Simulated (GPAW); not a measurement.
## 1T-MnCl2 monolayer in an electric field

Aim: the dipole that a field along the normal induces in 1T-MnCl2 monolayer.

Program: GPAW 26.7.0. Level of theory: GPAW, PAW setups; layer in a repeated cell with vacuum, relaxation of atoms and in-plane cell, in the first sound run; inputs show where later runs differ. Results are calculated unless marked as measured.

Most raw output is cut from this account.

## Step 1: The structure

The cell holds 3 atoms: 2 Cl and 1 Mn. Its edges and angles: a = 3.720 Å, b = 3.720 Å, c = 15.959 Å, α = 90.0°, β = 90.0°, γ = 120.0°. Vacuum lies along c.

## Step 2: Relaxing the atoms

Forces are removed first; all later runs use this geometry.

Contents of run.py:

```python
import json
import numpy as np
from ase import Atoms
from ase.filters import FrechetCellFilter
from ase.optimize import BFGS
from gpaw import GPAW, PW

slab = Atoms(
    ['Cl', 'Mn', 'Cl'],
    positions=[
        [1.86000, 1.07387, 7.00000],
        [0.00000, 0.00000, 7.97937],
        [-0.00000, 2.14774, 8.95873]],
    cell=[[3.72, 0.0, 0.0], [-1.86, 3.22161, 0.0], [0.0, 0.0, 15.9587]],
    pbc=[True, True, True],
    magmoms=[0.0, 4.0, 0.0])

slab.calc = GPAW(mode=PW(600), xc='PBE', kpts={'size': (9, 9, 1), 'gamma': True},
                 occupations={'name': 'fermi-dirac', 'width': 0.05}, nbands='160%',
                 convergence={'density': 1e-05}, maxiter=200,
                 symmetry={'tolerance': 1e-3}, txt='slab.txt')
result = {}
# The in-plane cell is free; stress needs a cell that repeats along all three vectors
path = []
opt = BFGS(FrechetCellFilter(slab, mask=[1, 1, 0, 0, 0, 1]), maxstep=0.2)
opt.attach(lambda: path.append((slab.get_potential_energy(), slab.positions.tolist(), slab.get_forces().tolist())))
result['relaxed'] = bool(opt.run(fmax=0.02, steps=45))
result['path'] = path
result['cell'] = slab.cell.tolist()
print('in-plane lattice', slab.cell.cellpar().round(4)[[0, 1, 5]])
energy = slab.get_potential_energy()
fermi = slab.calc.get_fermi_level()
v = slab.calc.get_electrostatic_potential().mean((0, 1)) - fermi
n = slab.calc.get_pseudo_density().mean((0, 1))
L = slab.cell[2, 2]
z = np.arange(len(v)) * L / len(v)
low, high = slab.positions[:, 2].min(), slab.positions[:, 2].max()
below, above = np.interp([low - 4.8, high + 4.8], z, v)
slopes = [np.interp(x, z, np.gradient(v, z)) for x in (low - 4.8, high + 4.8)]
eps = np.array([[slab.calc.get_eigenvalues(k, s) for k in range(len(slab.calc.get_ibz_k_points()))]
                for s in range(slab.calc.get_number_of_spins())]) - fermi
top, bottom = eps[eps < 0].max(), eps[eps > 0].min()
dipole = slab.get_dipole_moment()[2]
print(f'energy {energy:.4f} eV, Fermi level {fermi:.4f} eV, dipole {dipole:.5f} e A')
print(f'potential 4.8 A off the faces, from the Fermi level: lower {below:.4f} eV, upper {above:.4f} eV')
print(f'slope of the potential there: lower {slopes[0]:.5f}, upper {slopes[1]:.5f} eV/A')
print(f'nearest levels on the mesh: {top:.4f} and {bottom:.4f} eV')
print('magnetic moment', round(slab.get_magnetic_moment(), 3))
result.update(energy=energy, fermi=fermi, dipole=dipole, below=below, above=above, slopes=slopes, edges=[top, bottom],
              z=z.tolist(), v=v.tolist(), n=n.tolist(), positions=slab.positions.tolist(),
              forces=slab.get_forces(apply_constraint=False).tolist(), moments=slab.get_magnetic_moments().tolist())
json.dump(result, open('result.json', 'w'))
```

Run with:

```
$ OMP_NUM_THREADS=1 OPENBLAS_NUM_THREADS=1 python run.py
```

Wall time 18 min (1 thread of Arm Neoverse V1, shared host); peak memory 0.46 GiB.

Numbers from this step:

* dipole along the normal: 3.45e-4 e·Å
* levels nearest the Fermi level on the mesh: -0.9041, 0.9064 eV from the Fermi level
* site moments: 0.06945, 4.360, 0.06945 μB
* sum of the site moments: 4.499 μB

The electrostatic potential energy of an electron (without an applied field's), less the Fermi level, planar mean by z:

```
z (Å)  electrostatic potential energy of an electron (without an applied field's), less the Fermi level, planar mean (eV)
  0.0                                                                                                                5.40
  0.5                                                                                                                5.40
  1.0                                                                                                                5.40
  1.5                                                                                                                5.40
  2.0                                                                                                                5.40
  2.5                                                                                                                5.40
  3.0                                                                                                                5.40
  3.5                                                                                                                5.40
  4.0                                                                                                                5.40
  4.5                                                                                                                5.37
  5.0                                                                                                                5.22
  5.5                                                                                                                4.43
  6.0                                                                                                               0.203
  6.5                                                                                                               -12.2
  7.0                                                                                                               -6.27
  7.5                                                                                                               -4.92
  8.0                                                                                                               -9.11
  8.5                                                                                                               -4.55
  9.0                                                                                                               -7.07
  9.5                                                                                                               -11.3
 10.0                                                                                                               0.840
 10.5                                                                                                                4.55
 11.0                                                                                                                5.24
 11.5                                                                                                                5.37
 12.0                                                                                                                5.40
 12.5                                                                                                                5.40
 13.0                                                                                                                5.40
 13.5                                                                                                                5.40
 14.0                                                                                                                5.40
 14.5                                                                                                                5.40
 15.0                                                                                                                5.40
 15.5                                                                                                                5.40
```

Pseudo valence density, planar mean against z:

z (Å), pseudo valence density, planar mean (e/Å³) and a bar from the least value:
```
     0.00       0.00 
     0.50       0.00 
     0.83       0.00 
     1.33       0.00 
     1.66       0.00 
     2.16       0.00 
     2.49       0.00 
     2.99       0.00 
     3.49       0.00 
     3.82       0.00 
     4.32       0.00 
     4.65       0.00 
     5.15       0.02 
     5.49       0.06 #
     5.98       0.26 ######
     6.48       0.38 #########
     6.82       0.43 ##########
     7.31       0.39 #########
     7.65       0.87 ####################
     8.15       1.31 ##############################
     8.48       0.52 ############
     8.98       0.43 ##########
     9.31       0.39 #########
     9.81       0.35 ########
    10.31       0.10 ##
    10.64       0.03 #
    11.14       0.01 
    11.47       0.00 
    11.97       0.00 
    12.30       0.00 
    12.80       0.00 
    13.30       0.00 
    13.63       0.00 
    14.13       0.00 
    14.46       0.00 
    14.96       0.00 
    15.29       0.00 
    15.79       0.00
```

Site moment by atom:

```
atom  site moment (μB)
 Cl1              0.07
 Mn2              4.36
 Cl3              0.07
```

The relaxation lowered the energy of the cell by 1.24 eV (energies extrapolated to zero smearing; the optimiser's log prints free energies). The largest force left on a free atom is 0.0024 eV/Å.

## Step 3: Plane waves, PBE

With the geometry fixed, the planar mean of the potential gives the vacuum level on each side.

This step: GPAW, PAW setups; slab in vacuum (GPAW 26.7.0).

The cell differs from the one that the last finished run ended in (c 15.959 → 16.776 Å).

run.py, as its differences from that of step 2:

```diff
@@ -3,4 +3,2 @@
 from ase import Atoms
-from ase.filters import FrechetCellFilter
-from ase.optimize import BFGS
 from gpaw import GPAW, PW
@@ -10,22 +8,15 @@
     positions=[
-        [1.86000, 1.07387, 7.00000],
-        [0.00000, 0.00000, 7.97937],
-        [-0.00000, 2.14774, 8.95873]],
-    cell=[[3.72, 0.0, 0.0], [-1.86, 3.22161, 0.0], [0.0, 0.0, 15.9587]],
-    pbc=[True, True, True],
+        [1.85663, 1.07193, 7.00000],
+        [-0.00000, 0.00000, 8.38794],
+        [0.00000, 2.14385, 9.77588]],
+    cell=[[3.71326, 0.0, 0.0], [-1.85663, 3.21578, 0.0], [0.0, 0.0, 16.7759]],
+    pbc=[True, True, False],
     magmoms=[0.0, 4.0, 0.0])
 
-slab.calc = GPAW(mode=PW(600), xc='PBE', kpts={'size': (9, 9, 1), 'gamma': True},
+slab.calc = GPAW(mode=PW(400), xc='PBE', kpts={'size': (9, 9, 1), 'gamma': True},
                  occupations={'name': 'fermi-dirac', 'width': 0.05}, nbands='160%',
                  convergence={'density': 1e-05}, maxiter=200,
+                 poissonsolver={'dipolelayer': 'xy'},
                  symmetry={'tolerance': 1e-3}, txt='slab.txt')
 result = {}
-# The in-plane cell is free; stress needs a cell that repeats along all three vectors
-path = []
-opt = BFGS(FrechetCellFilter(slab, mask=[1, 1, 0, 0, 0, 1]), maxstep=0.2)
-opt.attach(lambda: path.append((slab.get_potential_energy(), slab.positions.tolist(), slab.get_forces().tolist())))
-result['relaxed'] = bool(opt.run(fmax=0.02, steps=45))
-result['path'] = path
-result['cell'] = slab.cell.tolist()
-print('in-plane lattice', slab.cell.cellpar().round(4)[[0, 1, 5]])
 energy = slab.get_potential_energy()
```

Elapsed: 59 s, on 1 thread; peak memory 0.23 GiB.

This step gave:

```
dipole along the normal                    : -1.83e-4 e·Å
levels nearest the Fermi level on the mesh : -0.9026, 0.9051 eV from the Fermi level
upper work function                        : 5.404 eV
lower work function                        : 5.401 eV
site moments                               : 0.06867, 4.359, 0.06867 μB
upper ionisation energy                    : 6.307 eV
sum of the site moments                    : 4.496 μB
```

Table of electrostatic potential energy of an electron (without an applied field's), less the Fermi level, planar mean by z:

| z (Å) | electrostatic potential energy of an electron (without an applied field's), less the Fermi level, planar mean (eV) |
| --- | --- |
| 0.0 | 5.40 |
| 0.5 | 5.40 |
| 1.0 | 5.40 |
| 1.5 | 5.40 |
| 2.0 | 5.40 |
| 2.5 | 5.40 |
| 3.0 | 5.40 |
| 3.5 | 5.40 |
| 4.0 | 5.40 |
| 4.5 | 5.39 |
| 5.0 | 5.35 |
| 5.5 | 5.15 |
| 6.0 | 4.06 |
| 6.5 | -1.51 |
| 7.0 | -13.0 |
| 7.5 | -4.93 |
| 8.0 | -5.92 |
| 8.5 | -8.79 |
| 9.0 | -3.95 |
| 9.5 | -9.09 |
| 10.0 | -8.96 |
| 10.5 | 2.03 |
| 11.0 | 4.78 |
| 11.5 | 5.29 |
| 12.0 | 5.38 |
| 12.5 | 5.40 |
| 13.0 | 5.40 |
| 13.5 | 5.40 |
| 14.0 | 5.40 |
| 14.5 | 5.40 |
| 15.0 | 5.40 |
| 15.5 | 5.40 |
| 16.0 | 5.40 |
| 16.5 | 5.40 |

Pseudo valence density, planar mean against z:

```csv
z (Å),"pseudo valence density, planar mean (e/Å³)"
0.00,0
0.42,0
0.84,0
1.26,0
1.89,0
2.31,0
2.73,0
3.15,6.1e-6
3.56,2.4e-5
3.98,9.7e-5
4.40,3.8e-4
4.82,0.00154
5.45,0.0130
5.87,0.0548
6.29,0.202
6.71,0.394
7.13,0.409
7.55,0.398
7.97,0.660
8.60,1.20
9.02,0.406
9.44,0.439
9.86,0.382
10.28,0.320
10.69,0.109
11.11,0.0269
11.74,0.00313
12.16,7.7e-4
12.58,1.9e-4
13.00,4.8e-5
13.42,1.2e-5
13.84,3.4e-6
14.26,0
14.68,0
15.31,0
15.73,0
16.15,0
16.57,0
```

The layer is gapped, so the Fermi level lies somewhere inside the gap, set by smearing and numerics, and these work functions are no property of the material; the band edges below the vacuum level are. The potential is flat to 3.3e-5 eV/Å where it is read, so the vacuum is wide enough.

## Step 4: In a field

A uniform field along the normal polarises the slab; the atoms stay fixed, so this is the electronic response alone.

run.py, as its differences from that of step 3:

```diff
@@ -4,2 +4,3 @@
 from gpaw import GPAW, PW
+from gpaw.external import ConstantElectricField
 
@@ -19,2 +20,3 @@
                  poissonsolver={'dipolelayer': 'xy'},
+                 external=ConstantElectricField(-0.2, [0, 0, 1]),
                  symmetry={'tolerance': 1e-3}, txt='slab.txt')
```

The job ended after 4 min (1 thread; peak memory 0.34 GiB).

Numbers from this step:

```
dipole along the normal                                         : -0.05222 e·Å
levels nearest the Fermi level on the mesh                      : -0.9022, 0.9049 eV from the Fermi level
site moments                                                    : 0.06967, 4.359, 0.06768 μB
potential below the slab, the applied field's own ramp left out : 5.008 eV from the Fermi level
potential above the slab, the applied field's own ramp left out : 5.800 eV from the Fermi level
```

The electrostatic potential energy of an electron (without an applied field's), less the Fermi level, planar mean by z:

```
z (Å)  electrostatic potential energy of an electron (without an applied field's), less the Fermi level, planar mean (eV)
  0.0                                                                                                                5.40
  0.5                                                                                                                5.01
  1.0                                                                                                                5.01
  1.5                                                                                                                5.01
  2.0                                                                                                                5.01
  2.5                                                                                                                5.01
  3.0                                                                                                                5.01
  3.5                                                                                                                5.01
  4.0                                                                                                                5.01
  4.5                                                                                                                5.00
  5.0                                                                                                                4.97
  5.5                                                                                                                4.77
  6.0                                                                                                                3.71
  6.5                                                                                                               -1.81
  7.0                                                                                                               -13.2
  7.5                                                                                                               -5.07
  8.0                                                                                                               -5.98
  8.5                                                                                                               -8.77
  9.0                                                                                                               -3.86
  9.5                                                                                                               -8.91
 10.0                                                                                                               -8.70
 10.5                                                                                                                2.36
 11.0                                                                                                                5.15
 11.5                                                                                                                5.68
 12.0                                                                                                                5.78
 12.5                                                                                                                5.79
 13.0                                                                                                                5.80
 13.5                                                                                                                5.80
 14.0                                                                                                                5.80
 14.5                                                                                                                5.80
 15.0                                                                                                                5.80
 15.5                                                                                                                5.80
 16.0                                                                                                                5.80
 16.5                                                                                                                5.70
```

Force by atom:

```
atom  x (eV/Å)  y (eV/Å)  z (eV/Å)    size
 Cl1    0.0000   -0.0002    0.0482  0.0482
 Mn2    0.0000    0.0000   -0.0928  0.0928
 Cl3    0.0000    0.0002    0.0446  0.0446
```

The dipole is now -0.0522 e Å, against -1.8e-4 in the run without a field.

## Step 5: Field on

run.py, as its differences from that of step 4:

```diff
@@ -20,3 +20,3 @@
                  poissonsolver={'dipolelayer': 'xy'},
-                 external=ConstantElectricField(-0.2, [0, 0, 1]),
+                 external=ConstantElectricField(-0.1, [0, 0, 1]),
                  symmetry={'tolerance': 1e-3}, txt='slab.txt')
```

Elapsed: 4 min, on 1 thread; peak memory 0.34 GiB.

This step gave:

```yaml
dipole_along_the_normal: -0.02611 e·Å
levels_nearest_the_fermi_level_on_the_mesh: -0.9021, 0.9054 eV from the Fermi level
site_moments: 0.06917, 4.359, 0.06817 μB
potential_below_the_slab_the_applied_field_s_own_ramp_left_out: 5.206 eV from the Fermi level
potential_above_the_slab_the_applied_field_s_own_ramp_left_out: 5.601 eV from the Fermi level
```

Table of electrostatic potential energy of an electron (without an applied field's), less the Fermi level, planar mean by z:

| z (Å) | electrostatic potential energy of an electron (without an applied field's), less the Fermi level, planar mean (eV) |
| --- | --- |
| 0.0 | 5.40 |
| 0.5 | 5.21 |
| 1.0 | 5.21 |
| 1.5 | 5.21 |
| 2.0 | 5.21 |
| 2.5 | 5.21 |
| 3.0 | 5.21 |
| 3.5 | 5.21 |
| 4.0 | 5.20 |
| 4.5 | 5.20 |
| 5.0 | 5.16 |
| 5.5 | 4.97 |
| 6.0 | 3.89 |
| 6.5 | -1.66 |
| 7.0 | -13.1 |
| 7.5 | -5.00 |
| 8.0 | -5.95 |
| 8.5 | -8.78 |
| 9.0 | -3.90 |
| 9.5 | -9.00 |
| 10.0 | -8.83 |
| 10.5 | 2.19 |
| 11.0 | 4.97 |
| 11.5 | 5.48 |
| 12.0 | 5.58 |
| 12.5 | 5.60 |
| 13.0 | 5.60 |
| 13.5 | 5.60 |
| 14.0 | 5.60 |
| 14.5 | 5.60 |
| 15.0 | 5.60 |
| 15.5 | 5.60 |
| 16.0 | 5.60 |
| 16.5 | 5.55 |

The dipole is now -0.0261 e Å, against -1.8e-4 in the run without a field.

## Step 6: In a field

run.py, as its differences from that of step 5:

```diff
@@ -20,3 +20,3 @@
                  poissonsolver={'dipolelayer': 'xy'},
-                 external=ConstantElectricField(-0.1, [0, 0, 1]),
+                 external=ConstantElectricField(-0.05, [0, 0, 1]),
                  symmetry={'tolerance': 1e-3}, txt='slab.txt')
```

The job ended after 3.9 min (1 thread; peak memory 0.34 GiB).

(Continued in part 2 of 2.)

[Logs are printed without paths, hosts, clocks, repeated set-up lines and the standing remarks that a program may print on its own settings, such as how far it seeks lower states.]

[Hosts, paths, dates, database ids (printed as entryN), source tags and the programs' standing remarks are cut or masked in the printed files.]
